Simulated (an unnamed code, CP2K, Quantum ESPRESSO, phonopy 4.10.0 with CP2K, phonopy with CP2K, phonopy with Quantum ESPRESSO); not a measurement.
# SiGe (P3m1): what a setting does to phonons from forces, part 2 of 2

Wanted: convergence of finite-displacement phonons of SiGe (P3m1).

Quantum ESPRESSO 7.5; DFT LDA, plane waves, GBRV ultrasoft pseudopotentials (first level; the others are named where they enter).

So far, highest optical zone-centre mode (no LO-TO term) (cm⁻¹): step 5 (force constants by phonopy, Quantum ESPRESSO LDA (own cell)) 443; step 7 (force constants by phonopy, shift 0.02 Å, LDA, phonopy 4.10.0 with CP2K) 439; step 10 (from forces to phonons, shift 0.001 Å, LDA, phonopy 4.10.0 with CP2K) 439.

## 12. Displaced cells, shift 0.005 Å

Level of this step: DFT LDA, Gaussian and plane waves, DZVP-MOLOPT-SR-GTH basis, GTH pseudopotentials (CP2K).

forces.py

```python
import os
import numpy as np
from ase.io import read, write
from ase.units import Rydberg
from ase.calculators.cp2k import CP2K
from glob import glob

INP = '''&FORCE_EVAL
 &DFT
  &XC
   &XC_FUNCTIONAL PADE
   &END
  &END
  &MGRID
   REL_CUTOFF 60
  &END
  &QS
   EPS_DEFAULT 1E-12
  &END
  &KPOINTS
   SCHEME MONKHORST-PACK 12 12 1
   GAMMA_CENTERED T
  &END
  &SCF
   EPS_SCF 2E-8
   SCF_GUESS ATOMIC
   ADDED_MOS 8
   &DIAGONALIZATION
   &END
   &MIXING
    METHOD BROYDEN_MIXING
    ALPHA 0.2
    NBUFFER 10
   &END
   &SMEAR
    METHOD FERMI_DIRAC
    ELECTRONIC_TEMPERATURE 1160
   &END
  &END
 &END
&END'''

def calculator(label):
    return CP2K(command='mpirun -n 4 cp2k.psmp -s', label=label, xc=None, basis_set='DZVP-MOLOPT-SR-GTH', basis_set_file='BASIS_MOLOPT',
                potential_file='GTH_POTENTIALS', pseudo_potential='GTH-PADE', cutoff=800 * Rydberg, max_scf=200,
                stress_tensor=False, print_level='MEDIUM', inp=INP)

forces = []
for name in sorted(glob('POSCAR-*')):
    atoms = read(name, format='vasp')
    atoms.calc = calculator(name.replace('POSCAR', 'disp'))
    forces.append(atoms.get_forces())
    print(name, 'energy', round(atoms.get_potential_energy(), 6), 'eV  largest force', round(float(abs(forces[-1]).max()), 5), 'eV/A', flush=True)
    atoms.calc.close()
np.save('forces.npy', np.array(forces))
```

POSCAR

```
Si Ge
 1.0000000000000000
     3.8741715360164592    0.0000000000000000    0.0000000000000000
    -1.9370857930082295    3.3551309543750754    0.0000000000000000
     0.0000000000000000    0.0000000000000000   20.0000000000000000
 Si  Ge 
   1   1
Direct
  0.3333333333333334  0.6666666666666666  0.5136011000000000
  0.6666666666666666  0.3333333333333334  0.4863989000000000
```

displace.py

```python
import phonopy
from phonopy.interface.calculator import read_crystal_structure, write_supercells_with_displacements

cell, info = read_crystal_structure('POSCAR', interface_mode='vasp')
ph = phonopy.Phonopy(cell, supercell_matrix=[1, 1, 1], primitive_matrix='P')
ph.generate_displacements(distance=0.005, is_diagonal=False)
write_supercells_with_displacements('vasp', ph.supercell, ph.supercells_with_displacements)
ph.save('phonopy_disp.yaml')
print(len(ph.supercells_with_displacements), 'displaced supercells of', len(ph.supercell), 'atoms')
```

The run is started by

```sh
python displace.py
python forces.py
```

The log of the run:

```text
POSCAR-001 energy -215.069826 eV  largest force 0.07178 eV/A
POSCAR-002 energy -215.070031 eV  largest force 0.00188 eV/A
POSCAR-003 energy -215.069911 eV  largest force 0.02576 eV/A
POSCAR-004 energy -215.069826 eV  largest force 0.07178 eV/A
POSCAR-005 energy -215.069911 eV  largest force 0.02576 eV/A
POSCAR-006 energy -215.070031 eV  largest force 0.00188 eV/A
```

The largest force components lie between 0.0019 and 0.072 eV/Å; forces this small want a tight SCF.

## 13. Force constants by phonopy, shift 0.005 Å

phonons.py

```python
import numpy as np
import phonopy

ph = phonopy.load('phonopy_disp.yaml', produce_fc=False, is_nac=False)
f = np.load('forces.npy')
ph.forces = f - f.mean(axis=1, keepdims=True)
ph.produce_force_constants()
ph.symmetrize_force_constants()
ph.run_qpoints([[0, 0, 0]])
print('THz', np.round(ph.qpoints.frequencies[0], 3))
ph.set_irreps([0, 0, 0], degeneracy_tolerance=0.05)
ph.show_irreps()
```

The run is started by

```sh
python phonons.py
```

The log of the run:

```text
THz [-0.    -0.    -0.     5.775 13.162 13.162]

-------------------------------
  Irreducible representations
-------------------------------
q-point: [0. 0. 0.]
Point group: 3m
Point group at q-point: 3m

Original rotation matrices:

     1         2         3         4         5         6
 --------  --------  --------  --------  --------  --------
  1  0  0   0 -1  0  -1  1  0   0 -1  0  -1  1  0   1  0  0
  0  1  0   1 -1  0  -1  0  0  -1  0  0   0  1  0   1 -1  0
  0  0  1   0  0  1   0  0  1   0  0  1   0  0  1   0  0  1

Transformation matrix:

 1.000  0.000  0.000
 0.000  1.000  0.000
 0.000  0.000  1.000

Rotation matrices after transformation matrix:

     E        C3        C3        sgv       sgv       sgv
 --------  --------  --------  --------  --------  --------
  1  0  0   0 -1  0  -1  1  0   0 -1  0  -1  1  0   1  0  0
  0  1  0   1 -1  0  -1  0  0  -1  0  0   0  1  0   1 -1  0
  0  0  1   0  0  1   0  0  1   0  0  1   0  0  1   0  0  1

Character table:

  1 (  -0.000): Not found. Try adjusting tolerance value in IRREPS.
    ( 3,   0.0) ( 0,   0.0) ( 0,   0.0) ( 1,   0.0) ( 1,   0.0) ( 1,   0.0)

  4 (   5.775): A1
    ( 1,   0.0) ( 1,   0.0) ( 1,   0.0) ( 1,   0.0) ( 1,   0.0) ( 1,   0.0)

  5 (  13.162): E
    ( 2,   0.0) ( 1, 180.0) ( 1, 180.0) ( 0,   0.0) ( 0,   0.0) ( 0,   0.0)
```

The highest optical mode goes from 443 cm⁻¹ in the first run to 439 cm⁻¹ in the same cell.

## 14. Side by side: Quantum ESPRESSO LDA GBRV ultrasoft 45 (own cell) and CP2K LDA DZVP-MOLOPT-SR-GTH 800, shift 0.005 A

Modes are paired by rank here, not by symmetry.

Numbers from this step:

```
largest difference : 5.29 cm⁻¹
```

Mode numbers are those of the first run; the acoustic modes at Γ are left out. Frequencies side by side, by row:

| q (reciprocal lattice) | mode | Quantum ESPRESSO LDA GBRV ultrasoft 45 (own cell) (cm⁻¹) | CP2K LDA DZVP-MOLOPT-SR-GTH 800, shift 0.005 A (cm⁻¹) |
| --- | --- | --- | --- |
| 0 0 0 | 4 | 187.3 | 192.6 |
| 0 0 0 | 5 | 442.8 | 439 |
| 0 0 0 | 6 | 442.8 | 439 |

The largest difference on the solved modes is 5.3 cm⁻¹, 1.2 % of the first level's highest frequency, between 187 and 193 cm⁻¹ as paired by rank.

## 15. Displaced cells, shift 0.05 Å

forces.py is that of step 12.

POSCAR is that of step 12.

displace.py, as its differences from that of step 12:

```diff
@@ -5,3 +5,3 @@
 ph = phonopy.Phonopy(cell, supercell_matrix=[1, 1, 1], primitive_matrix='P')
-ph.generate_displacements(distance=0.005, is_diagonal=False)
+ph.generate_displacements(distance=0.05, is_diagonal=False)
 write_supercells_with_displacements('vasp', ph.supercell, ph.supercells_with_displacements)
```

The run is started by

```sh
python displace.py
python forces.py
```

The log of the run:

```text
POSCAR-001 energy -215.052039 eV  largest force 0.71951 eV/A
POSCAR-002 energy -215.066905 eV  largest force 0.14106 eV/A
POSCAR-003 energy -215.0662 eV  largest force 0.13502 eV/A
POSCAR-004 energy -215.052039 eV  largest force 0.71951 eV/A
POSCAR-005 energy -215.0662 eV  largest force 0.13502 eV/A
POSCAR-006 energy -215.066905 eV  largest force 0.14106 eV/A
```

The largest force components lie between 0.14 and 0.72 eV/Å.

## 16. From forces to phonons, shift 0.05 Å

phonons.py is that of step 13.

The run is started by

```sh
python phonons.py
```

The log of the run:

```text
THz [-0.     0.     0.     5.772 13.177 13.177]

-------------------------------
  Irreducible representations
-------------------------------
q-point: [0. 0. 0.]
Point group: 3m
Point group at q-point: 3m

Original rotation matrices:

     1         2         3         4         5         6
 --------  --------  --------  --------  --------  --------
  1  0  0   0 -1  0  -1  1  0   0 -1  0  -1  1  0   1  0  0
  0  1  0   1 -1  0  -1  0  0  -1  0  0   0  1  0   1 -1  0
  0  0  1   0  0  1   0  0  1   0  0  1   0  0  1   0  0  1

Transformation matrix:

 1.000  0.000  0.000
 0.000  1.000  0.000
 0.000  0.000  1.000

Rotation matrices after transformation matrix:

     E        C3        C3        sgv       sgv       sgv
 --------  --------  --------  --------  --------  --------
  1  0  0   0 -1  0  -1  1  0   0 -1  0  -1  1  0   1  0  0
  0  1  0   1 -1  0  -1  0  0  -1  0  0   0  1  0   1 -1  0
  0  0  1   0  0  1   0  0  1   0  0  1   0  0  1   0  0  1

Character table:

  1 (  -0.000): Not found. Try adjusting tolerance value in IRREPS.
    ( 3,   0.0) ( 0,   0.0) ( 0,   0.0) ( 1,   0.0) ( 1,   0.0) ( 1,   0.0)

  4 (   5.772): A1
    ( 1,   0.0) ( 1,   0.0) ( 1,   0.0) ( 1,   0.0) ( 1,   0.0) ( 1,   0.0)

  5 (  13.177): E
    ( 2,   0.0) ( 1, 180.0) ( 1, 180.0) ( 0,   0.0) ( 0,   0.0) ( 0,   0.0)
```

The highest optical mode goes from 443 cm⁻¹ in the first run to 440 cm⁻¹ in the same cell.

## 17. The two compared: Quantum ESPRESSO LDA GBRV ultrasoft 45 (own cell) and CP2K LDA DZVP-MOLOPT-SR-GTH 800, shift 0.05 A

Modes are paired by rank here, not by symmetry.

Numbers from this step:

```
root-mean-square difference : 4.03 cm⁻¹
largest difference          : 5.2 cm⁻¹
```

Mode numbers are those of the first run; the acoustic modes at Γ are left out. Frequencies side by side, by row:

| q (reciprocal lattice) | mode | Quantum ESPRESSO LDA GBRV ultrasoft 45 (own cell) (cm⁻¹) | CP2K LDA DZVP-MOLOPT-SR-GTH 800, shift 0.05 A (cm⁻¹) |
| --- | --- | --- | --- |
| 0 0 0 | 4 | 187.3 | 192.5 |
| 0 0 0 | 5 | 442.8 | 439.5 |
| 0 0 0 | 6 | 442.8 | 439.5 |

The largest difference on the solved modes is 5.2 cm⁻¹, 1.2 % of the first level's highest frequency, between 187 and 193 cm⁻¹ as paired by rank.

## 18. Forces on displaced atoms, shift 0.1 Å

forces.py is that of step 15.

POSCAR is that of step 15.

displace.py, as its differences from that of step 15:

```diff
@@ -5,3 +5,3 @@
 ph = phonopy.Phonopy(cell, supercell_matrix=[1, 1, 1], primitive_matrix='P')
-ph.generate_displacements(distance=0.05, is_diagonal=False)
+ph.generate_displacements(distance=0.1, is_diagonal=False)
 write_supercells_with_displacements('vasp', ph.supercell, ph.supercells_with_displacements)
```

The run is started by

```sh
python displace.py
python forces.py
```

The log of the run:

```text
POSCAR-001 energy -214.997905 eV  largest force 1.44784 eV/A
POSCAR-002 energy -215.055417 eV  largest force 0.32311 eV/A
POSCAR-003 energy -215.057014 eV  largest force 0.22734 eV/A
POSCAR-004 energy -214.997905 eV  largest force 1.44784 eV/A
POSCAR-005 energy -215.057014 eV  largest force 0.22734 eV/A
POSCAR-006 energy -215.055417 eV  largest force 0.32311 eV/A
```

The largest force components lie between 0.23 and 1.4 eV/Å.

## 19. From forces to phonons, shift 0.1 Å

phonons.py is that of step 16.

The run is started by

```sh
python phonons.py
```

The log of the run:

```text
THz [-0.     0.     0.     5.763 13.218 13.218]

-------------------------------
  Irreducible representations
-------------------------------
q-point: [0. 0. 0.]
Point group: 3m
Point group at q-point: 3m

Original rotation matrices:

     1         2         3         4         5         6
 --------  --------  --------  --------  --------  --------
  1  0  0   0 -1  0  -1  1  0   0 -1  0  -1  1  0   1  0  0
  0  1  0   1 -1  0  -1  0  0  -1  0  0   0  1  0   1 -1  0
  0  0  1   0  0  1   0  0  1   0  0  1   0  0  1   0  0  1

Transformation matrix:

 1.000  0.000  0.000
 0.000  1.000  0.000
 0.000  0.000  1.000

Rotation matrices after transformation matrix:

     E        C3        C3        sgv       sgv       sgv
 --------  --------  --------  --------  --------  --------
  1  0  0   0 -1  0  -1  1  0   0 -1  0  -1  1  0   1  0  0
  0  1  0   1 -1  0  -1  0  0  -1  0  0   0  1  0   1 -1  0
  0  0  1   0  0  1   0  0  1   0  0  1   0  0  1   0  0  1

Character table:

  1 (  -0.000): Not found. Try adjusting tolerance value in IRREPS.
    ( 3,   0.0) ( 0,   0.0) ( 0,   0.0) ( 1,   0.0) ( 1,   0.0) ( 1,   0.0)

  4 (   5.763): A1
    ( 1,   0.0) ( 1,   0.0) ( 1,   0.0) ( 1,   0.0) ( 1,   0.0) ( 1,   0.0)

  5 (  13.218): E
    ( 2,   0.0) ( 1, 180.0) ( 1, 180.0) ( 0,   0.0) ( 0,   0.0) ( 0,   0.0)
```

The highest optical mode goes from 442.8 cm⁻¹ in the first run to 440.9 cm⁻¹ in the same cell.

## 20. Side by side: Quantum ESPRESSO LDA GBRV ultrasoft 45 (own cell) and CP2K LDA DZVP-MOLOPT-SR-GTH 800, shift 0.1 A

Modes are paired by rank here, not by symmetry.

Worked out from the results:

* root-mean-square difference: 3.25 cm⁻¹
* largest difference: 4.9 cm⁻¹

Mode numbers are those of the first run; the acoustic modes at Γ are left out. Frequencies side by side, by row:

| q (reciprocal lattice) | mode | Quantum ESPRESSO LDA GBRV ultrasoft 45 (own cell) (cm⁻¹) | CP2K LDA DZVP-MOLOPT-SR-GTH 800, shift 0.1 A (cm⁻¹) |
| --- | --- | --- | --- |
| 0 0 0 | 4 | 187.3 | 192.2 |
| 0 0 0 | 5 | 442.8 | 440.9 |
| 0 0 0 | 6 | 442.8 | 440.9 |

The largest difference on the solved modes is 4.9 cm⁻¹, 1.1 % of the first level's highest frequency, between 187 and 192 cm⁻¹ as paired by rank.

## 21. Forces on displaced atoms, shift 0.2 Å

forces.py is that of step 18.

POSCAR is that of step 18.

displace.py, as its differences from that of step 18:

```diff
@@ -5,3 +5,3 @@
 ph = phonopy.Phonopy(cell, supercell_matrix=[1, 1, 1], primitive_matrix='P')
-ph.generate_displacements(distance=0.1, is_diagonal=False)
+ph.generate_displacements(distance=0.2, is_diagonal=False)
 write_supercells_with_displacements('vasp', ph.supercell, ph.supercells_with_displacements)
```

The run is started by

```sh
python displace.py
python forces.py
```

The log of the run:

```text
POSCAR-001 energy -214.779131 eV  largest force 2.92573 eV/A
POSCAR-002 energy -215.001925 eV  largest force 0.76013 eV/A
POSCAR-003 energy -215.028549 eV  largest force 0.32268 eV/A
POSCAR-004 energy -214.779131 eV  largest force 2.92573 eV/A
POSCAR-005 energy -215.028549 eV  largest force 0.32268 eV/A
POSCAR-006 energy -215.001925 eV  largest force 0.76013 eV/A
```

The largest force components lie between 0.32 and 2.9 eV/Å.

## 22. Force constants by phonopy, shift 0.2 Å

phonons.py is that of step 19.

The run is started by

```sh
python phonons.py
```

The log of the run:

```text
THz [-0.     0.     0.     5.715 13.286 13.286]

-------------------------------
  Irreducible representations
-------------------------------
q-point: [0. 0. 0.]
Point group: 3m
Point group at q-point: 3m

Original rotation matrices:

     1         2         3         4         5         6
 --------  --------  --------  --------  --------  --------
  1  0  0   0 -1  0  -1  1  0   0 -1  0  -1  1  0   1  0  0
  0  1  0   1 -1  0  -1  0  0  -1  0  0   0  1  0   1 -1  0
  0  0  1   0  0  1   0  0  1   0  0  1   0  0  1   0  0  1

Transformation matrix:

 1.000  0.000  0.000
 0.000  1.000  0.000
 0.000  0.000  1.000

Rotation matrices after transformation matrix:

     E        C3        C3        sgv       sgv       sgv
 --------  --------  --------  --------  --------  --------
  1  0  0   0 -1  0  -1  1  0   0 -1  0  -1  1  0   1  0  0
  0  1  0   1 -1  0  -1  0  0  -1  0  0   0  1  0   1 -1  0
  0  0  1   0  0  1   0  0  1   0  0  1   0  0  1   0  0  1

Character table:

  1 (  -0.000): Not found. Try adjusting tolerance value in IRREPS.
    ( 3,   0.0) ( 0,   0.0) ( 0,   0.0) ( 1,   0.0) ( 1,   0.0) ( 1,   0.0)

  4 (   5.715): A1
    ( 1,   0.0) ( 1,   0.0) ( 1,   0.0) ( 1,   0.0) ( 1,   0.0) ( 1,   0.0)

  5 (  13.286): E
    ( 2,   0.0) ( 1, 180.0) ( 1, 180.0) ( 0,   0.0) ( 0,   0.0) ( 0,   0.0)
```

The highest optical mode goes from 442.8 cm⁻¹ in the first run to 443.2 cm⁻¹ in the same cell.

## 23. Side by side: Quantum ESPRESSO LDA GBRV ultrasoft 45 (own cell) and CP2K LDA DZVP-MOLOPT-SR-GTH 800, shift 0.2 A

Modes are paired by rank here, not by symmetry.

Numbers from this step:

```yaml
root_mean_square_difference: 1.93 cm⁻¹
largest_difference: 3.31 cm⁻¹
```

Mode numbers are those of the first run; the acoustic modes at Γ are left out. Frequencies side by side, by row:

| q (reciprocal lattice) | mode | Quantum ESPRESSO LDA GBRV ultrasoft 45 (own cell) (cm⁻¹) | CP2K LDA DZVP-MOLOPT-SR-GTH 800, shift 0.2 A (cm⁻¹) |
| --- | --- | --- | --- |
| 0 0 0 | 4 | 187.3 | 190.6 |
| 0 0 0 | 5 | 442.8 | 443.2 |
| 0 0 0 | 6 | 442.8 | 443.2 |

The largest difference on the solved modes is 3.3 cm⁻¹, 0.75 % of the first level's highest frequency, between 187 and 191 cm⁻¹ as paired by rank.

## 24. The ladder

Results are set side by side.

Optical modes at the zone centre, no LO-TO term. Levels:

| level | volume (Å³/atom) | highest (cm⁻¹) | median (cm⁻¹) | lowest optical (cm⁻¹) | imaginary modes |
| --- | --- | --- | --- | --- | --- |
| Quantum ESPRESSO LDA GBRV ultrasoft 45 (own cell) | 130 | 442.8 | 442.8 | 187.3 | 0 |
| CP2K LDA DZVP-MOLOPT-SR-GTH 800, shift 0.02 A | 130 | 439.1 | 439.1 | 192.6 | 0 |
| CP2K LDA DZVP-MOLOPT-SR-GTH 800, shift 0.001 A | 130 | 439 | 439 | 192.6 | 0 |
| CP2K LDA DZVP-MOLOPT-SR-GTH 800, shift 0.005 A | 130 | 439 | 439 | 192.6 | 0 |
| CP2K LDA DZVP-MOLOPT-SR-GTH 800, shift 0.05 A | 130 | 439.5 | 439.5 | 192.5 | 0 |
| CP2K LDA DZVP-MOLOPT-SR-GTH 800, shift 0.1 A | 130 | 440.9 | 440.9 | 192.2 | 0 |
| CP2K LDA DZVP-MOLOPT-SR-GTH 800, shift 0.2 A | 130 | 443.2 | 443.2 | 190.6 | 0 |

The highest mode spans 439.0 to 443.2 cm⁻¹ over the rows.

## 25. Results

| Property | Result |
| --- | --- |
| space group after relaxation | P3m1 |
| highest and lowest optical mode, Quantum ESPRESSO LDA GBRV ultrasoft 45 (own cell) | 443 and 187 cm⁻¹ |
| highest and lowest optical mode, CP2K LDA DZVP-MOLOPT-SR-GTH 800, shift 0.02 A | 439 and 193 cm⁻¹ |
| highest and lowest optical mode, CP2K LDA DZVP-MOLOPT-SR-GTH 800, shift 0.001 A | 439 and 193 cm⁻¹ |
| highest and lowest optical mode, CP2K LDA DZVP-MOLOPT-SR-GTH 800, shift 0.005 A | 439 and 193 cm⁻¹ |
| highest and lowest optical mode, CP2K LDA DZVP-MOLOPT-SR-GTH 800, shift 0.05 A | 440 and 192 cm⁻¹ |
| highest and lowest optical mode, CP2K LDA DZVP-MOLOPT-SR-GTH 800, shift 0.1 A | 441 and 192 cm⁻¹ |
| highest and lowest optical mode, CP2K LDA DZVP-MOLOPT-SR-GTH 800, shift 0.2 A | 443 and 191 cm⁻¹ |
| highest optical zone-centre mode (no LO-TO term) (first level) | 442.8 cm⁻¹ |

Beside shift 0.02 A, shift 0.001 A, shift 0.005 A, shift 0.05 A and shift 0.1 A hold all modes within the tolerance of 4 cm⁻¹, while shift 0.2 A moves one by 4.1 cm⁻¹. Against the plane-wave reference shift 0.02 A misses by 0.97 % of its highest frequency (root mean square), an offset that the series doesn't resolve (program, basis, potentials); shift 0.2 A comes nearer, at 0.44 %. With Quantum ESPRESSO LDA the optical modes of SiGe at the zone centre run from 187 to 443 cm⁻¹, so it is stable at Γ. No row of the table has an imaginary mode at the zone centre; other wavevectors were not solved. All members share one cell. Only the limit of small shifts gives harmonic frequencies; anharmonic terms grow as the square of the shift, soonest in soft modes. Linewidths and thermal expansion are left out. The sheet is repeated along c with vacuum between and no cut of the Coulomb interaction. The unnamed code's run uses PAW files made for PBE under another functional. The sheet was typed on a prototype. The electrons are smeared by 0.0999611 eV in the forces, which acts like an electron temperature; in a metal or semimetal, modes can move by several per cent with it and with the k mesh.

[Host names and launcher messages were left out of these logs when they were recorded.]

[Logs are printed without paths, hosts, clocks, repeated set-up lines and the standing remarks that a program may print on its own settings, such as how far it seeks lower states.]

[Hosts, paths, dates, database ids (printed as entryN), source tags and the programs' standing remarks are cut or masked in the printed files.]
